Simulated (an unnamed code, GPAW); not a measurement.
# 1T-NiTe2 monolayer in an electric field, part 2 of 2

Wanted: the out-of-plane polarisability of 1T-NiTe2 monolayer.

GPAW 26.7.0 and the unnamed code; unnamed-code plane waves; layer without images along its normal, relaxation of atoms and in-plane cell (the session's first sound run).

So far. Step 2 (Relaxing the atoms): The relaxation lowered the energy of the cell by 0.116 eV.

## Step 3: Plane waves, PBE

With the geometry fixed, the planar mean of the potential gives the vacuum level on each side.

This step: GPAW, PAW setups; slab in vacuum (GPAW 26.7.0).

The cell differs from the one that the last finished run ended in (c 28.808 → 20.771 Å).

The input, run.py:

```python
import json
import numpy as np
from ase import Atoms
from gpaw import GPAW, PW

slab = Atoms(
    ['Te', 'Ni', 'Te'],
    positions=[
        [1.87958, 1.08518, 9.00000],
        [0.00000, -0.00000, 10.38558],
        [-0.00000, 2.17035, 11.77115]],
    cell=[[3.75916, 0.0, -0.0], [-1.87958, 3.25553, 0.0], [-0.0, 0.0, 20.7712]],
    pbc=[True, True, False])

slab.calc = GPAW(mode=PW(400), xc='PBE', kpts={'size': (9, 9, 1), 'gamma': True},
                 occupations={'name': 'fermi-dirac', 'width': 0.05}, nbands='140%',
                 convergence={'density': 1e-05}, maxiter=200,
                 poissonsolver={'dipolelayer': 'xy'},
                 symmetry={'tolerance': 1e-3}, txt='slab.txt')
result = {}
energy = slab.get_potential_energy()
fermi = slab.calc.get_fermi_level()
v = slab.calc.get_electrostatic_potential().mean((0, 1)) - fermi
n = slab.calc.get_pseudo_density().mean((0, 1))
L = slab.cell[2, 2]
z = np.arange(len(v)) * L / len(v)
low, high = slab.positions[:, 2].min(), slab.positions[:, 2].max()
below, above = np.interp([low - 6.8, high + 6.8], z, v)
slopes = [np.interp(x, z, np.gradient(v, z)) for x in (low - 6.8, high + 6.8)]
eps = np.array([[slab.calc.get_eigenvalues(k, s) for k in range(len(slab.calc.get_ibz_k_points()))]
                for s in range(slab.calc.get_number_of_spins())]) - fermi
top, bottom = eps[eps < 0].max(), eps[eps > 0].min()
dipole = slab.get_dipole_moment()[2]
print(f'energy {energy:.4f} eV, Fermi level {fermi:.4f} eV, dipole {dipole:.5f} e A')
print(f'potential 6.8 A off the faces, from the Fermi level: lower {below:.4f} eV, upper {above:.4f} eV')
print(f'slope of the potential there: lower {slopes[0]:.5f}, upper {slopes[1]:.5f} eV/A')
print(f'nearest levels on the mesh: {top:.4f} and {bottom:.4f} eV')
print('magnetic moment', round(slab.get_magnetic_moment(), 3))
result.update(energy=energy, fermi=fermi, dipole=dipole, below=below, above=above, slopes=slopes, edges=[top, bottom],
              z=z.tolist(), v=v.tolist(), n=n.tolist(), positions=slab.positions.tolist(),
              forces=slab.get_forces(apply_constraint=False).tolist(), moments=slab.get_magnetic_moments().tolist())
json.dump(result, open('result.json', 'w'))
```

The run is started by

```bash
> OMP_NUM_THREADS=1 OPENBLAS_NUM_THREADS=1 python run.py
```

Log:

```text
energy -14.1343 eV, Fermi level -1.1735 eV, dipole -0.00111 e A
potential 6.8 A off the faces, from the Fermi level: lower 4.4706 eV, upper 4.4781 eV
slope of the potential there: lower 0.00009, upper -0.00009 eV/A
nearest levels on the mesh: -0.0593 and 0.0627 eV
magnetic moment 0.0
```

Numbers from this step:

| Item | Value |
| --- | --- |
| dipole along the normal | -0.001109 e·Å |
| levels nearest the Fermi level on the mesh | -0.05929, 0.06270 eV from the Fermi level |
| upper work function | 4.478 eV |
| lower work function | 4.471 eV |

The electrostatic potential energy of an electron (without an applied field's), less the Fermi level, planar mean by z:

z (Å), electrostatic potential energy of an electron (without an applied field's), less the Fermi level, planar mean (eV) and a bar from the least value:
```
        0        4.5 ##############################
        1        4.5 ##############################
        2        4.5 ##############################
        3        4.5 ##############################
        4        4.5 ##############################
        5        4.5 ##############################
        6        4.5 ##############################
        7        4.2 ##############################
        8        0.8 #########################
        9      -18.3 
       10       -6.2 ################
       11       -6.1 ################
       12      -15.3 ####
       13        2.5 ###########################
       14        4.3 ##############################
       15        4.5 ##############################
       16        4.5 ##############################
       17        4.5 ##############################
       18        4.5 ##############################
       19        4.5 ##############################
       20        4.5 ##############################
```

The pseudo valence density, planar mean oscillates, so the rows of the table below give means over windows of 1 Å about each position, cut where the curve ends. Its maxima inside the range that stand out by 2 % of the span (Å: e/Å³): 8.4: 0.263, 10.4: 1.79, 12.3: 0.263. Its minima: 8.9: 0.126, 11.9: 0.126.

The pseudo valence density, planar mean by z; means over each step:

| z (Å) | pseudo valence density, planar mean (e/Å³) |
| --- | --- |
| 5 | 7.7e-5 |
| 6 | 9.6e-4 |
| 7 | 0.0142 |
| 8 | 0.142 |
| 9 | 0.209 |
| 10 | 0.958 |
| 11 | 0.666 |
| 12 | 0.195 |
| 13 | 0.0950 |
| 14 | 0.00773 |
| 15 | 5.3e-4 |
| 16 | 4.3e-5 |

The potential is flat to 8.9e-5 eV/Å where it is read, so the vacuum is wide enough. The geometry is the other program's minimum; here the largest force on a free atom is 0.049 eV/Å.

## Step 4: Field on

A uniform field along the normal polarises the slab; the atoms stay fixed, so this is the electronic response alone.

run.py: that of step 3 with these lines changed.

```diff
@@ -4,2 +4,3 @@
 from gpaw import GPAW, PW
+from gpaw.external import ConstantElectricField
 
@@ -18,2 +19,3 @@
                  poissonsolver={'dipolelayer': 'xy'},
+                 external=ConstantElectricField(-0.2, [0, 0, 1]),
                  symmetry={'tolerance': 1e-3}, txt='slab.txt')
```

Log:

```text
energy -14.1419 eV, Fermi level -1.1767 eV, dipole -0.07664 e A
potential 6.8 A off the faces, from the Fermi level: lower 3.9126 eV, upper 5.0458 eV
slope of the potential there: lower 0.00009, upper -0.00008 eV/A
nearest levels on the mesh: -0.0593 and 0.0627 eV
magnetic moment 0.0
```

Numbers from this step:

* dipole along the normal: -0.07664 e·Å
* levels nearest the Fermi level on the mesh: -0.05928, 0.06273 eV from the Fermi level
* potential below the slab, the applied field's own ramp left out: 3.913 eV from the Fermi level
* potential above the slab, the applied field's own ramp left out: 5.046 eV from the Fermi level

The electrostatic potential energy of an electron (without an applied field's), less the Fermi level, planar mean by z:

z (Å), electrostatic potential energy of an electron (without an applied field's), less the Fermi level, planar mean (eV) and a bar from the least value:
```
        0        4.5 #############################
        1        3.9 #############################
        2        3.9 #############################
        3        3.9 #############################
        4        3.9 #############################
        5        3.9 #############################
        6        3.9 #############################
        7        3.7 ############################
        8        0.3 ########################
        9      -18.6 
       10       -6.3 ################
       11       -6.0 ################
       12      -15.0 #####
       13        2.9 ###########################
       14        4.9 ##############################
       15        5.0 ##############################
       16        5.0 ##############################
       17        5.0 ##############################
       18        5.0 ##############################
       19        5.0 ##############################
       20        5.0 ##############################
```

Force by atom:

| atom | x (eV/Å) | y (eV/Å) | z (eV/Å) | size |
| --- | --- | --- | --- | --- |
| Te1 | 0.0000 | -0.0001 | 0.0427 | 0.0427 |
| Ni2 | 0.0000 | 0.0000 | 0.0112 | 0.0112 |
| Te3 | 0.0000 | 0.0001 | -0.0539 | 0.0539 |

The dipole is now -0.0766 e Å, against -0.0011 in the run without a field.

## Step 5: In a field

run.py: that of step 4 with these lines changed.

```diff
@@ -19,3 +19,3 @@
                  poissonsolver={'dipolelayer': 'xy'},
-                 external=ConstantElectricField(-0.2, [0, 0, 1]),
+                 external=ConstantElectricField(-0.1, [0, 0, 1]),
                  symmetry={'tolerance': 1e-3}, txt='slab.txt')
```

Log:

```text
energy -14.1362 eV, Fermi level -1.1743 eV, dipole -0.03830 e A
potential 6.8 A off the faces, from the Fermi level: lower 4.1924 eV, upper 4.7587 eV
slope of the potential there: lower 0.00009, upper -0.00008 eV/A
nearest levels on the mesh: -0.0593 and 0.0627 eV
magnetic moment 0.0
```

Numbers from this step:

* dipole along the normal: -0.03830 e·Å
* levels nearest the Fermi level on the mesh: -0.05929, 0.06270 eV from the Fermi level
* potential below the slab, the applied field's own ramp left out: 4.192 eV from the Fermi level
* potential above the slab, the applied field's own ramp left out: 4.759 eV from the Fermi level

The electrostatic potential energy of an electron (without an applied field's), less the Fermi level, planar mean by z:

z (Å), electrostatic potential energy of an electron (without an applied field's), less the Fermi level, planar mean (eV) and a bar from the least value:
```
        0        4.5 ##############################
        1        4.2 #############################
        2        4.2 #############################
        3        4.2 #############################
        4        4.2 #############################
        5        4.2 #############################
        6        4.2 #############################
        7        3.9 #############################
        8        0.6 #########################
        9      -18.4 
       10       -6.2 ################
       11       -6.0 ################
       12      -15.1 ####
       13        2.7 ###########################
       14        4.6 ##############################
       15        4.7 ##############################
       16        4.8 ##############################
       17        4.8 ##############################
       18        4.8 ##############################
       19        4.8 ##############################
       20        4.8 ##############################
```

Force by atom:

| atom | x (eV/Å) | y (eV/Å) | z (eV/Å) | size |
| --- | --- | --- | --- | --- |
| Te1 | 0.0000 | -0.0001 | 0.0464 | 0.0464 |
| Ni2 | 0.0000 | 0.0000 | 0.0056 | 0.0056 |
| Te3 | 0.0000 | 0.0001 | -0.0519 | 0.0519 |

The dipole is now -0.0383 e Å, against -0.0011 in the run without a field.

## Step 6: In a field

run.py: that of step 5 with these lines changed.

```diff
@@ -19,3 +19,3 @@
                  poissonsolver={'dipolelayer': 'xy'},
-                 external=ConstantElectricField(-0.1, [0, 0, 1]),
+                 external=ConstantElectricField(-0.05, [0, 0, 1]),
                  symmetry={'tolerance': 1e-3}, txt='slab.txt')
```

Log:

```text
energy -14.1348 eV, Fermi level -1.1737 eV, dipole -0.01915 e A
potential 6.8 A off the faces, from the Fermi level: lower 4.3331 eV, upper 4.6162 eV
slope of the potential there: lower 0.00009, upper -0.00009 eV/A
nearest levels on the mesh: -0.0593 and 0.0627 eV
magnetic moment 0.0
```

## Step 7: Field on

run.py: that of step 6 with these lines changed.

```diff
@@ -19,3 +19,3 @@
                  poissonsolver={'dipolelayer': 'xy'},
-                 external=ConstantElectricField(-0.05, [0, 0, 1]),
+                 external=ConstantElectricField(0.05, [0, 0, 1]),
                  symmetry={'tolerance': 1e-3}, txt='slab.txt')
```

Log:

```text
energy -14.1348 eV, Fermi level -1.1737 eV, dipole 0.01915 e A
potential 6.8 A off the faces, from the Fermi level: lower 4.6162 eV, upper 4.3331 eV
slope of the potential there: lower 0.00009, upper -0.00009 eV/A
nearest levels on the mesh: -0.0593 and 0.0627 eV
magnetic moment 0.0
```

## Step 8: Field on

run.py: that of step 7 with these lines changed.

```diff
@@ -19,3 +19,3 @@
                  poissonsolver={'dipolelayer': 'xy'},
-                 external=ConstantElectricField(0.05, [0, 0, 1]),
+                 external=ConstantElectricField(0.1, [0, 0, 1]),
                  symmetry={'tolerance': 1e-3}, txt='slab.txt')
```

Log:

```text
energy -14.1362 eV, Fermi level -1.1743 eV, dipole 0.03830 e A
potential 6.8 A off the faces, from the Fermi level: lower 4.7587 eV, upper 4.1924 eV
slope of the potential there: lower 0.00008, upper -0.00009 eV/A
nearest levels on the mesh: -0.0593 and 0.0627 eV
magnetic moment 0.0
```

Electrostatic potential energy of an electron (without an applied field's), less the Fermi level, planar mean against z:

| z (Å) | electrostatic potential energy of an electron (without an applied field's), less the Fermi level, planar mean (eV) |
| --- | --- |
| 0.0 | 4.48 |
| 0.5 | 4.76 |
| 1.0 | 4.76 |
| 1.5 | 4.76 |
| 2.0 | 4.76 |
| 2.5 | 4.76 |
| 3.0 | 4.76 |
| 3.5 | 4.76 |
| 4.0 | 4.76 |
| 4.5 | 4.76 |
| 5.0 | 4.76 |
| 5.5 | 4.75 |
| 6.0 | 4.74 |
| 6.5 | 4.68 |
| 7.0 | 4.48 |
| 7.5 | 3.75 |
| 8.0 | 1.02 |
| 8.5 | -7.84 |
| 9.0 | -18.2 |
| 9.5 | -9.54 |
| 10.0 | -6.16 |
| 10.5 | -7.88 |
| 11.0 | -6.15 |
| 11.5 | -15.0 |
| 12.0 | -15.5 |
| 12.5 | -3.12 |
| 13.0 | 2.22 |
| 13.5 | 3.68 |
| 14.0 | 4.06 |
| 14.5 | 4.16 |
| 15.0 | 4.18 |
| 15.5 | 4.19 |
| 16.0 | 4.19 |
| 16.5 | 4.19 |
| 17.0 | 4.19 |
| 17.5 | 4.19 |
| 18.0 | 4.19 |
| 18.5 | 4.19 |
| 19.0 | 4.19 |
| 19.5 | 4.19 |
| 20.0 | 4.19 |
| 20.5 | 4.27 |

The dipole is now 0.0383 e Å, against -0.0011 in the run without a field.

## Step 9: In a field

run.py: that of step 8 with these lines changed.

```diff
@@ -19,3 +19,3 @@
                  poissonsolver={'dipolelayer': 'xy'},
-                 external=ConstantElectricField(0.1, [0, 0, 1]),
+                 external=ConstantElectricField(0.2, [0, 0, 1]),
                  symmetry={'tolerance': 1e-3}, txt='slab.txt')
```

Log:

```text
energy -14.1419 eV, Fermi level -1.1767 eV, dipole 0.07664 e A
potential 6.8 A off the faces, from the Fermi level: lower 5.0458 eV, upper 3.9127 eV
slope of the potential there: lower 0.00008, upper -0.00009 eV/A
nearest levels on the mesh: -0.0593 and 0.0627 eV
magnetic moment 0.0
```

The dipole is now 0.0766 e Å, against -0.0011 in the run without a field.

## Step 10: In a field

run.py: that of step 9 with these lines changed.

```diff
@@ -19,3 +19,3 @@
                  poissonsolver={'dipolelayer': 'xy'},
-                 external=ConstantElectricField(0.2, [0, 0, 1]),
+                 external=ConstantElectricField(0.3, [0, 0, 1]),
                  symmetry={'tolerance': 1e-3}, txt='slab.txt')
```

Log:

```text
energy -14.1515 eV, Fermi level -1.1809 eV, dipole 0.11504 e A
potential 6.8 A off the faces, from the Fermi level: lower 5.3358 eV, upper 3.6349 eV
slope of the potential there: lower 0.00007, upper -0.00009 eV/A
nearest levels on the mesh: -0.0593 and 0.0628 eV
magnetic moment 0.0
```

The dipole is now 0.115 e Å, against -0.0011 in the run without a field.

## Step 11: The series

The members are put on one axis.

This step: induced dipole against applied field (GPAW 26.7.0).

Table of dipole along the normal by field:

| field (V/Å) | dipole along the normal (e·Å) |
| --- | --- |
| -0.200 | -0.0766 |
| -0.100 | -0.0383 |
| -0.050 | -0.0191 |
| 0.000 | -0.00111 |
| 0.050 | 0.0191 |
| 0.100 | 0.0383 |
| 0.200 | 0.0766 |
| 0.300 | 0.115 |

## Step 12: A changed run

One more run, with changed settings.

This step: GPAW, PAW setups; slab in vacuum (GPAW 26.7.0).

run.py: that of step 10 with these lines changed.

```diff
@@ -4,3 +4,2 @@
 from gpaw import GPAW, PW
-from gpaw.external import ConstantElectricField
 
@@ -15,7 +14,6 @@
 
-slab.calc = GPAW(mode=PW(400), xc='PBE', kpts={'size': (9, 9, 1), 'gamma': True},
+slab.calc = GPAW(mode=PW(400), xc='PBE', kpts={'size': (1, 1, 1), 'gamma': True},
                  occupations={'name': 'fermi-dirac', 'width': 0.05}, nbands='140%',
-                 convergence={'density': 1e-05}, maxiter=200,
+                 convergence={'density': 1e-05}, maxiter=100,
                  poissonsolver={'dipolelayer': 'xy'},
-                 external=ConstantElectricField(0.3, [0, 0, 1]),
                  symmetry={'tolerance': 1e-3}, txt='slab.txt')
```

Log:

```text
energy -2.9250 eV, Fermi level -1.4623 eV, dipole -0.00111 e A
potential 6.8 A off the faces, from the Fermi level: lower 5.3414 eV, upper 5.3489 eV
slope of the potential there: lower 0.00009, upper -0.00009 eV/A
nearest levels on the mesh: -0.5412 and 0.5412 eV
magnetic moment 0.0
```

The run finished. A setting was moved off its sound value on purpose, so it serves as a test and not as the result.

The fault put into the input: one k-point (kpts = [1, 1]).

The two runs compared:

| quantity | this run | sound run | difference |
| --- | --- | --- | --- |
| upper work function (eV) | 5.3489 | 4.4781 | 0.871 |
| lower work function (eV) | 5.3414 | 4.4706 | 0.871 |

The two runs differ clearly in the lower work function: 5.34 eV against 4.47 eV.

## Step 13: What came out

```yaml
work_function_upper_and_lower_face: 4.478 and 4.471 eV
dipole_along_the_normal: -0.0011 e Å, near the numerical noise
induced_dipole_per_field: 0.383 e Å per V/Å
out_of_plane_polarisability_per_area_alpha_eps_0_a: 5.67 Å
```

In words: The field induces 0.383 e Å per V/Å, a polarisable thickness α/(ε0 A) of 5.67 Å beside 2.77 Å between the outermost nuclei. A perfect conductor would give the distance between its two image planes; a dielectric of thickness t gives t(1 - 1/ε). The induced dipole is linear in the field over this range. The small printed dipole stands for a step of 16 meV from the lower to the upper face, and the probes find 7.5 meV; values this small are near the numerical noise of both. The runs had no spin polarisation, so a magnetic state, which thin layers of d-metal atoms can have, wasn't tested. The layer's cell and atoms come from the relaxation; spin-orbit coupling and temperature are left out.

[Logs are printed without paths, hosts, clocks, repeated set-up lines and the standing remarks that a program may print on its own settings, such as how far it seeks lower states.]

[Hosts, paths, dates, database ids (printed as entryN), source tags and the programs' standing remarks are cut or masked in the printed files.]
